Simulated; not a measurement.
# From LDA to G0W0: ZrS2 (1T monolayer)

Wanted: the fundamental gap of ZrS2 (1T monolayer) with a many-body correction, and what it costs.

Method: LDA, then G0W0 on it, plane waves, PAW.

## 1. Set-up

The cell holds 3 atoms: 1 Zr and 2 S. Its edges and angles: a = 4.083 Å, b = 4.083 Å, c = 33.800 Å, α = 90.0°, β = 90.0°, γ = 120.0°. Vacuum lies along c.

Structure file:

```cif
data_structure
_symmetry_space_group_name_H-M 'P 1'
_symmetry_Int_Tables_number 1
_cell_length_a 4.0834
_cell_length_b 4.0834
_cell_length_c 33.8000
_cell_angle_alpha 90.000
_cell_angle_beta 90.000
_cell_angle_gamma 120.000
_cell_volume 488.08
loop_
_atom_site_label
_atom_site_type_symbol
_atom_site_fract_x
_atom_site_fract_y
_atom_site_fract_z
_atom_site_occupancy
Zr1 Zr 0.00000 0.00000 0.50000 1
S2 S 0.33333 0.66667 0.54909 1
S3 S 0.66667 0.33333 0.45091 1
```

The start is a generated structure, not a measured one. The default PAW set here is soft_2. Its files were made with PBE. The Coulomb interaction is cut off across the vacuum.

## 2. Relaxation

Gaps follow bond lengths, so the structure is brought to rest first.

This step: DFT, LDA, plane waves, PAW.

Input file input.yaml:

```yaml
crystal:
  lattice:
    - [4.0833875, 0.0, 0.0]
    - [-2.04169375, 3.5363173085, 0.0]
    - [0.0, 0.0, 33.8]
  atoms:
    - { symbol: Zr, position: [0.0, 0.0, 0.5] }
    - { symbol: S, position: [0.3333333333, 0.6666666667, 0.5490898114] }
    - { symbol: S, position: [0.6666666667, 0.3333333333, 0.4509101886] }
  periodic: [true, true, false]
kpoints:
  mp_grid: { grid: [6, 6, 1] }
hamiltonian:
  xc: lda
scf:
  occupations: { method: fermi_dirac, width: 0.02 }
relax:
  f_tol: 0.01
  max_steps: 100
  cell: {}
```

The run is started by

```console
$ dft run input.yaml --threads 3 --pin off --max-ram 92160MiB --backend cuda --events-out ev --progress --plain --runs-dir out --devices 1 --max-vram 13GiB
```

Numbers of over 12 decimals in the logs are rounded to 6 here.

The program printed:

```text
GPUs: using 1 of 1 available (devices: 1).
Engine: dft, x86_64-unknown-linux-gnu
Pseudopotentials: kind: paw
Pseudopotential: Zr, paw, valence charge 12, recommended cutoff 420 eV (normal), Zr.paw
Pseudopotential: S, paw, valence charge 6, recommended cutoff 420 eV (normal), S.paw
Functional definition: SPW92
  exchange = slater_x
  correlation = pw_c
device memory: the entry about to start is reckoned to put 2.6 GiB on a device that reports 46.3 GiB free (of which the cap on the GPU budget leaves the run 13.0 GiB)
GPU FFT provider: cuFFT
GPU libraries: cuBLAS 13.8.2, cuFFT 12.4.0, cuSOLVER 12.3.4
Crystal: 3 atoms, lattice volume = 488.077 Å³
Basis set: ecut = 420 eV, 9497 PW (Γ)
Bands: 16, of which v1, the nominal top of the filled ones, is band 12 counted from 1 (11 counted from 0)
Symmetry: 12 space group operations
Space group: P-3m1 (ITA 164), of the structure as read, at distance tolerance 7.9e-5 Å
k-points: 7 of 36
Non-local potential: Zr, projectors of the file, l = 0: 3, l = 1: 2, l = 2: 2, l = 3: 2
Non-local potential: S, projectors of the file, l = 0: 2, l = 1: 2, l = 2: 2
PAW form: soft (Blöchl's): semilocal exchange-correlation on the pseudo side does not see the compensation charge
PAW frozen core: Zr, regenerated for the run's functional, and the local potential with it (the file was generated under x = pbe(κ = 0.804, μ = 0.219515), c = pbe(β = 0.066725))
PAW frozen core: S, regenerated for the run's functional, and the local potential with it (the file was generated under x = pbe(κ = 0.804, μ = 0.219515), c = pbe(β = 0.066725))
PAW one-centre angular grid: Zr, 590 points (default); XC on 64 Gauss nodes
PAW one-centre angular grid: S, 110 points (default); XC on 64 Gauss nodes
Initial density: superposition of atomic densities (neutral atoms: chi_scale 0, normalization atom), corrected by the library's trained network
Initial wavefunctions: pseudopotential atomic-orbital guess
GPU buffer pool allocated for 216000 grid points (all kernels)
GPU transforms: local potential and band sums: pruned to the plane-wave sphere, on 27×27×225
Functional: x = slater, c = lda
SCF iter   1: F=—  HF=-5818.757109 eV  |F-HF|=—  |Δ(HF+E_count)|=         —  Δρ=3.77e-3  dr2=2.07e-1  ethr=1.77e-3  ⟨swp⟩=13.7  Hψ=918  notcnv=0
preconditioner: auto → none  [insulator: Δε(μ)=0.760 eV  Ē_g=5.900 eV  σ=0.020 eV  W_gap=1.00  n_scr=16 (ndim 8)  ℏωp=6.7 eV  f_vac=0.789  D(μ)=0.00/eV (n_scr^D=0)  ε∞_Penn≈2.3]
SCF iter   2: F=—  HF=-5818.856438 eV  |F-HF|=—  |Δ(HF+E_count)|=   9.93e-2  Δρ=6.56e-3  dr2=7.75e-1  ethr=8.62e-4  ⟨swp⟩=3.7  Hψ=278  notcnv=0  recentre
SCF iter   3: F=—  HF=-5818.730087 eV  |F-HF|=—  |Δ(HF+E_count)|=   1.26e-1  Δρ=1.08e-3  dr2=3.53e-3  ethr=8.62e-4  ⟨swp⟩=3.3  Hψ=226  notcnv=0
SCF iter   4: F=—  HF=-5818.732431 eV  |F-HF|=—  |Δ(HF+E_count)|=   2.34e-3  Δρ=8.23e-4  dr2=5.95e-3  ethr=1.47e-5  ⟨swp⟩=3.1  Hψ=278  notcnv=0
SCF iter   5: F=—  HF=-5818.731407 eV  |F-HF|=—  |Δ(HF+E_count)|=   1.02e-3  Δρ=3.70e-4  dr2=1.22e-3  ethr=1.47e-5  ⟨swp⟩=3.6  Hψ=248  notcnv=0
SCF iter   6: F=—  HF=-5818.731156 eV  |F-HF|=—  |Δ(HF+E_count)|=   2.51e-4  Δρ=5.71e-5  dr2=3.41e-5  ethr=5.10e-6  ⟨swp⟩=2.7  Hψ=227  notcnv=0
SCF iter   7: F=—  HF=-5818.731162 eV  |F-HF|=—  |Δ(HF+E_count)|=   6.15e-6  Δρ=2.13e-5  dr2=3.30e-6  ethr=1.42e-7  ⟨swp⟩=3.0  Hψ=205  notcnv=0
SCF iter   8: F=-5818.731162 eV  HF=-5818.731162 eV  |F-HF|=3.75e-9  |Δ(HF+E_count)|=   7.80e-7  Δρ=1.70e-6  dr2=5.08e-9  ethr=4.17e-10  ⟨swp⟩=5.7  Hψ=637  notcnv=0
SCF 1 converged in 8 iterations: F = -5818.731162 eV  dr2 = 5.08e-9
  greatest PAW one-centre occupation: 0.997 electrons in one spin orbital (limit 2), on the Zr atom at site 0 (counted from 0), in its partial waves of l = 0
relax step   1: F+E_penalty+E_count = -5818.73116156 eV  Δ(F+E_penalty+E_count) = +0.000e0 eV  max|allowed force component| = 2.933e0 eV/Å  Δτ_max = 0.0000 Å  P = -12.216 N/m  Ω = 488.077 Å³  fix = [c, alpha, beta]  reactions: c -0.000 N/m  (8 SCF iters, dr2 threshold 1.00e-7 eV, accepted)
[... from here on, the SCF cycles and remarks between the steps are left out ...]
relax step   2: F+E_penalty+E_count = -5819.91028228 eV  Δ(F+E_penalty+E_count) = -1.179e0 eV  max|allowed force component| = 1.788e0 eV/Å  Δτ_max = 0.1949 Å  P = -10.787 N/m  Ω = 476.601 Å³  energy of the carried Pulay correction = +1.232e-4 eV  fix = [c, alpha, beta]  reactions: c -0.000 N/m  (7 SCF iters, dr2 threshold 3.00e-7 eV, accepted)
relax step   3: F+E_penalty+E_count = -5820.75412544 eV  Δ(F+E_penalty+E_count) = -8.438e-1 eV  max|allowed force component| = 1.719e-1 eV/Å  Δτ_max = 0.1951 Å  P = -4.986 N/m  Ω = 444.231 Å³  energy of the carried Pulay correction = +4.872e-4 eV  fix = [c, alpha, beta]  reactions: c -0.000 N/m  (7 SCF iters, dr2 threshold 3.00e-7 eV, accepted)
relax step   4: F+E_penalty+E_count = -5821.02445154 eV  Δ(F+E_penalty+E_count) = -2.703e-1 eV  max|allowed force component| = 5.930e-1 eV/Å  Δτ_max = 0.0587 Å  P = -1.006 N/m  Ω = 405.245 Å³  energy of the carried Pulay correction = +9.608e-4 eV  fix = [c, alpha, beta]  reactions: c -0.000 N/m  (6 SCF iters, dr2 threshold 3.00e-7 eV, accepted)
relax step   5: F+E_penalty+E_count = -5821.09905264 eV  Δ(F+E_penalty+E_count) = -7.460e-2 eV  max|allowed force component| = 2.406e-1 eV/Å  Δτ_max = 0.1521 Å  P = +0.804 N/m  Ω = 371.482 Å³  energy of the carried Pulay correction = +1.406e-3 eV  fix = [c, alpha, beta]  reactions: c +0.000 N/m  (7 SCF iters, dr2 threshold 3.00e-7 eV, accepted)
relax step   6: F+E_penalty+E_count = -5821.11585564 eV  Δ(F+E_penalty+E_count) = -1.680e-2 eV  max|allowed force component| = 2.726e-2 eV/Å  Δτ_max = 0.0491 Å  P = -0.156 N/m  Ω = 383.392 Å³  energy of the carried Pulay correction = +1.245e-3 eV  fix = [c, alpha, beta]  reactions: c -0.000 N/m  (6 SCF iters, dr2 threshold 3.00e-7 eV, accepted)
relax step   7: F+E_penalty+E_count = -5821.11630587 eV  Δ(F+E_penalty+E_count) = -4.502e-4 eV  max|allowed force component| = 5.268e-3 eV/Å  Δτ_max = 0.0058 Å  P = +0.005 N/m  Ω = 381.686 Å³  energy of the carried Pulay correction = +1.268e-3 eV  fix = [c, alpha, beta]  reactions: c +0.000 N/m  (6 SCF iters, dr2 threshold 4.64e-8 eV, accepted)
relax step   8: F+E_penalty+E_count = -5821.11514825 eV  Δ(F+E_penalty+E_count) = +1.158e-3 eV  max|allowed force component| = 5.326e-3 eV/Å  Δτ_max = 0.0000 Å  P = +0.003 N/m  Ω = 381.686 Å³  fix = [c, alpha, beta]  reactions: c +0.000 N/m  stress off target by 2.78e-3 N/m on what of the cell is left free  SCF on the basis re-selected at this cell (its energy is not comparable with the rows above)  (6 SCF iters)
basis re-selected at this cell: Δ(F+E_penalty+E_count) = +1.158e-3 eV, ΔP = -0.002 N/m vs the last step (what re-selecting the basis moved, of the pressure what is left beyond the Pulay correction that the steps carried, after the strain that the cell walked since its last selection, with what the two solves' SCF thresholds leave and, on support functions, any second-order correction that the steps lacked; it is no measure of the basis error at this ecutwfc). The dense FFT grid was sized anew with the basis: this SCF ran on 25×25×240 points, the steps before it on 30×30×240, so part of this shift can come from that change (see relax.cell in the input reference). [rest of the remark cut]
SCF converged after 6 iterations
Free energy (F): -5821.115148 eV
Harris-Foulkes:  -5821.115148 eV  (|F-HF|=4.55e-12)
Internal energy: -5821.115148 eV  (E = F + TS)
E sigma→0 (E₀):  -5821.115148 eV
Fermi energy:    -6.017043 eV
--- Per-component energies (eV) ---
  E_band       = -487.954296
  E_kinetic    = 549.605163
  E_local      = -33846.309018  (includes V_loc(G=0)·N_el)
  E_nonlocal   = 140.914937
  E_hartree    = 16564.513875
  E_xc         = -354.138747
  E_vxc        = -367.507089  (∫ρ·V_xc dr)
  E_paw        = -3986.162978  (= ΣΔE_a)
  E_vpaw       = -93.685849  (= ΣTr[D̂ρ^β])
  E_aug_tail   = 0.000024  (compensation charges beyond the density's cutoff)
  E_ewald      = 15109.784800
  E_core_change = 0.676796  (= ΣΔE_core)
  E_smearing   = -0.000000  (= −TS)
  E_closure    = 0.000000  (closes the sum)
  Σ components = -5821.115148   (vs F -5821.115148, Δ=0.00e0)
--- Forces (eV/Å), atoms counted from 1 ---
  atom   1  Zr    -0.00000000     0.00000000     0.00000000
  atom   2  S      0.00000000    -0.00000000     0.00532596
  atom   3  S      0.00000000     0.00000000    -0.00532596
  max |Σ_I F_I| component: 1.85e-17 eV/Å
--- 2D stress c σ (N/m, compression-positive) ---
        0.002775       0.000000       0.000000
        0.000000       0.002775       0.000000
        0.000000       0.000000       0.000000
  P = ½ c Tr σ = 0.0028 N/m
--- Band table (eV; the first three rows and the last of 7) ---
  k-point 0: bands = [... 8 lower, -9.2770, -7.4843, -6.5022, -6.5022, -4.9459, -4.9459, -3.9812, -1.1381]
  k-point 1: bands = [... 8 lower, -9.1130, -8.0129, -7.1335, -7.0019, -4.9320, -4.1395, -3.5951, -1.9962]
  k-point 2: bands = [... 8 lower, -9.0468, -8.9850, -7.5148, -7.3627, -5.3422, -3.3540, -3.0351, -1.2394]
  k-point 6: bands = [... 8 lower, -9.7819, -8.4246, -8.4246, -8.1579, -4.1756, -3.3456, -3.3456, -1.0854]
--- Relaxed structure (7 steps of the walk, 7 accepted, 1 SCFs on fresh bases) ---
  F+E_penalty+E_count = -5821.11514825 eV   max|allowed force component| = 5.326e-3 eV/Å   (the final SCF, on the basis selected at the relaxed cell)
  cell:  # Å, volume = 381.6857 Å³
    - [3.611015, 0.0, 0]
    - [-1.805507, 3.127231, 0]
    - [0, 0, 33.8]
  atoms:
    - { symbol: Zr, position: [0, 0, 0.5] }
    - { symbol: S, position: [0.333333, 0.666667, 0.542511] }
    - { symbol: S, position: [0.666667, 0.333333, 0.457489] }
```

Wall time 20 s (1 × NVIDIA H100 80GB HBM3 (shared by 6 runs) with 3 threads of AMD EPYC 7R13 (Zen 3), shared host); peak memory 1 GiB.

Step by step:

```
step  energy less that of the first step (eV)  largest force component (eV/Å)  volume (Å³)
   1                                   0.0000                          2.9331       488.08
   2                                  -1.1791                          1.7877       476.60
   3                                  -2.0230                          0.1719       444.23
   4                                  -2.2933                          0.5930       405.25
   5                                  -2.3679                          0.2406       371.48
   6                                  -2.3847                          0.0273       383.39
   7                                  -2.3851                          0.0053       381.69
  8*                                  -2.3840                          0.0053       381.69
```

Relaxation steps marked * repeat the geometry before them on a plane-wave basis chosen anew for their cell, so energy and pressure can jump there.

Forces are held to the 12 operations that the run works with; a distortion that breaks them can't arise in this run.

```
cell as run  before  after   change
      a (Å)   4.083  3.611  -11.6 %
      b (Å)   4.083  3.611  -11.6 %
```

The atoms that moved most (Å, along periodic axes as changes of fractional coordinates times the final cell, across vacuum about the mean position):

```
atom     dx     dy      dz  length
  S3  0.000  0.000   0.222   0.222
  S2  0.000  0.000  -0.222   0.222
```

The relaxed structure:

```cif
data_structure
_symmetry_space_group_name_H-M 'P 1'
_symmetry_Int_Tables_number 1
_cell_length_a 3.6110
_cell_length_b 3.6110
_cell_length_c 33.8000
_cell_angle_alpha 90.000
_cell_angle_beta 90.000
_cell_angle_gamma 120.000
_cell_volume 381.69
loop_
_atom_site_label
_atom_site_type_symbol
_atom_site_fract_x
_atom_site_fract_y
_atom_site_fract_z
_atom_site_occupancy
Zr1 Zr 0.00000 0.00000 0.50000 1
S2 S 0.33333 0.66667 0.54251 1
S3 S 0.66667 0.33333 0.45749 1
```

## 3. The LDA band structure

The cheap functional maps the bands first; the places of the edges decide which points the dearer methods must see.

The cell differs from the one that the last finished run ended in (c 33.800 → 28.900 Å).

Input file input.yaml:

```yaml
crystal:
  lattice:
    - [3.6110148621, 0.0, 0.0]
    - [-1.8055074311, 3.127230604, 0.0]
    - [0.0, 0.0, 28.9]
  atoms:
    - { symbol: Zr, position: [0.0, 0.0, 0.5] }
    - { symbol: S, position: [0.3333333333, 0.6666666667, 0.5497185751] }
    - { symbol: S, position: [0.6666666667, 0.3333333333, 0.4502814249] }
  periodic: [true, true, false]
kpoints:
  mp_grid: { grid: [6, 6, 1] }
  band_path:
    path:
      - [0, 0, 0]
      - [0.5, 0, 0]
      - [0.3333333333333, 0.3333333333333, 0]
      - [0, 0, 0]
    npoints: 10
hamiltonian:
  xc: lda
scf:
  occupations: { method: fermi_dirac, width: 0.02 }
  n_extra_bands: 5
output:
  eigenvalues: true
  forces: true
  stress: true
  write_density: true
  write_potential: true
  elf: true
  volumetric_format: npy
```

The program printed:

```text
[...]
GPUs: using 1 of 1 available (devices: 1).
[...]
GPU FFT provider: cuFFT
GPU libraries: cuBLAS 13.8.2, cuFFT 12.4.0, cuSOLVER 12.3.4
Crystal: 3 atoms, lattice volume = 326.353 Å³
Basis set: ecut = 420 eV, 6301 PW (Γ)
Bands: 17, of which v1, the nominal top of the filled ones, is band 12 counted from 1 (11 counted from 0)
Symmetry: 12 space group operations
[...]
k-points: 7 of 36
[...]
GPU buffer pool allocated for 125000 grid points (all kernels)
[...]
SCF iter   1: F=—  HF=-5821.122237 eV  |F-HF|=—  |Δ(HF+E_count)|=         —  Δρ=2.91e-3  dr2=3.83e-2  ethr=1.77e-3  ⟨swp⟩=12.3  Hψ=1072  notcnv=0
[...]
SCF iter   7: F=-5821.115101 eV  HF=-5821.115101 eV  |F-HF|=2.75e-8  |Δ(HF+E_count)|=   1.05e-7  Δρ=5.28e-6  dr2=7.79e-8  ethr=4.17e-10  ⟨swp⟩=21.0  Hψ=1290  notcnv=0
SCF 1 converged in 7 iterations: F = -5821.115101 eV  dr2 = 7.79e-8
[...]
NSCF: frozen V_eff on 31 k-points, pencils in batches of 32, up to order 76
WARN: The output density's exchange-correlation potential varies sharply where the density is thin. Do not read a vacuum level from v_tot or v_xc, or from such a field of the output density. On a cell that repeats whose density bears no net charge and no dipole along the vacuum's axis use v_es (v_loc + v_h of the components); under efield.dipole_correction with no amplitude use v_es + v_field, which holds any externa [...]
SCF converged after 7 iterations
Free energy (F): -5821.115101 eV
[...]
Internal energy: -5821.115101 eV  (E = F + TS)
E sigma→0 (E₀):  -5821.115101 eV
Fermi energy:    -6.016819 eV
[...]
--- Forces (eV/Å), atoms counted from 1 ---
  atom   1  Zr     0.00000000    -0.00000000     0.00000000
  atom   2  S      0.00000000    -0.00000000     0.00369635
  atom   3  S     -0.00000000     0.00000000    -0.00369635
  max |Σ_I F_I| component: 1.85e-17 eV/Å
--- 2D stress c σ (N/m, compression-positive) ---
        0.003245       0.000000       0.000000
        0.000000       0.003245       0.000000
        0.000000       0.000000       0.000000
  P = ½ c Tr σ = 0.0032 N/m
--- Band table (eV; the first three rows and the last of 7) ---
  k-point 0: bands = [... 8 lower, -9.2768, -7.4842, -6.5020, -6.5020, -4.9455, -4.9455, -3.9809, -1.1378, ... 1 higher]
  k-point 1: bands = [... 8 lower, -9.1128, -8.0127, -7.1333, -7.0018, -4.9318, -4.1392, -3.5948, -1.9959, ... 1 higher]
  k-point 2: bands = [... 8 lower, -9.0466, -8.9848, -7.5146, -7.3625, -5.3419, -3.3537, -3.0348, -1.2392, ... 1 higher]
  k-point 6: bands = [... 8 lower, -9.7817, -8.4244, -8.4244, -8.1578, -4.1753, -3.3453, -3.3453, -1.0851, ... 1 higher]
```

The job ended after 11 s (1 × NVIDIA H100 80GB HBM3 (shared by 6 runs) with 3 threads; peak memory 0.95 GiB).

Reading the cycles: dr2 is the Hartree energy of the density residual (eV), the measure of convergence; HF is the Harris–Foulkes estimate of the energy, which meets the free energy F at convergence.

Numbers from this step:

* filled bands: 12
* gap: 0.9785 eV
* valence top at: Γ
* conduction bottom at: M
* least direct gap: 1.556 eV
* cell height: 28.90 Å
* thickness between outer atoms: 2.874 Å
* ionisation potential (top face): 6.502 eV
* electron affinity (top face): 5.524 eV

The gap is indirect, with the least direct gap 0.58 eV higher.

The electronic bands at the labelled points (eV, zero at the top of the highest nominally filled band):

```
  point  band 9  band 10  band 11  band 12  band 13  band 14  band 15  band 16
      Γ   -2.77    -0.98     0.00     0.00     1.56     1.56     2.52     5.36
halfway   -2.50    -2.44    -0.92    -0.51     1.36     2.83     3.21     4.60
      M   -2.55    -2.42    -1.24    -0.96     0.98     3.43     3.77     5.78
halfway   -2.37    -2.23    -1.88    -1.31     1.73     3.34     3.42     5.14
      K   -3.28    -1.92    -1.92    -1.66     2.33     3.16     3.16     5.42
halfway   -2.86    -2.07    -1.65    -0.53     2.00     2.30     3.56     4.61
      Γ   -2.77    -0.98     0.00     0.00     1.56     1.56     2.52     5.36
```

Valence density in the ca plane at fractional y = 0.000, with atoms of Zr within 0.2 Å of it. It is the smooth field of the valence electrons, not physical close to the nuclei.

Ten steps, logarithmic in the rise over the least value, from '0' (0.0 e/Å³) to '9' (3.9 e/Å³), each cell a mean:
```
00000000000000000012248999742110000000000000
00000000000000000112346888643211000000000000
00000000000000000123444554444321000000000000
00000000000000001234554333455431000000000000
00000000000000001234554333455432000000000000
00000000000000000134444444444431000000000000
00000000000000000123345676543321000000000000
00000000000000000012347999743210000000000000
00000000000000000011258999842110000000000000
```
Columns run along c (16.0 Å, from fractional 0.20 to 0.75 of the cell), rows up along a (3.6 Å). Atoms in or near the plane, at fractional coordinates: Zr at (0.50, 0.00).

Electrostatic potential energy in the ca plane at fractional y = 0.000, with atoms of Zr within 0.2 Å of it. With pseudopotentials it is smooth inside the atoms' cores, unlike the true potential.

Values in eV, 5 rows by 16 columns, each cell a mean:
```
  0   0   0   0   0   0  -1  -8 -37 -31  -5   0   0   0   0   0
  0   0   0   0   0   0  -1  -5 -12 -10  -5  -1   0   0   0   0
  0   0   0   0   0   0  -2  -7  -5  -6  -6  -1   0   0   0   0
  0   0   0   0   0   0  -1  -5 -19 -15  -4  -1   0   0   0   0
  0   0   0   0   0   0  -1  -9 -40 -35  -5   0   0   0   0   0
```
Columns run along c (16.0 Å, from fractional 0.20 to 0.75 of the cell; values clipped at the 3rd and 97th percentile), rows up along a (3.6 Å). Atoms in or near the plane, at fractional coordinates: Zr at (0.50, 0.00).

(Continued in part 2 of 2.)

[Paths, hosts, dates, memory and timing lines, banners, echoed tables and standing remarks are left out of the program output.]

[Logs are printed without paths, hosts, clocks, repeated set-up lines and the standing remarks that a program may print on its own settings, such as how far it seeks lower states.]

[Runs of the session that timed out or met a known fault of the program may be left out.]

[Cells called generated may have been cut or substituted from an entry of the Crystallography Open Database or the Materials Project.]

[Hosts, paths, dates, database ids (printed as entryN), source tags and the programs' standing remarks are cut or masked in the printed files.]
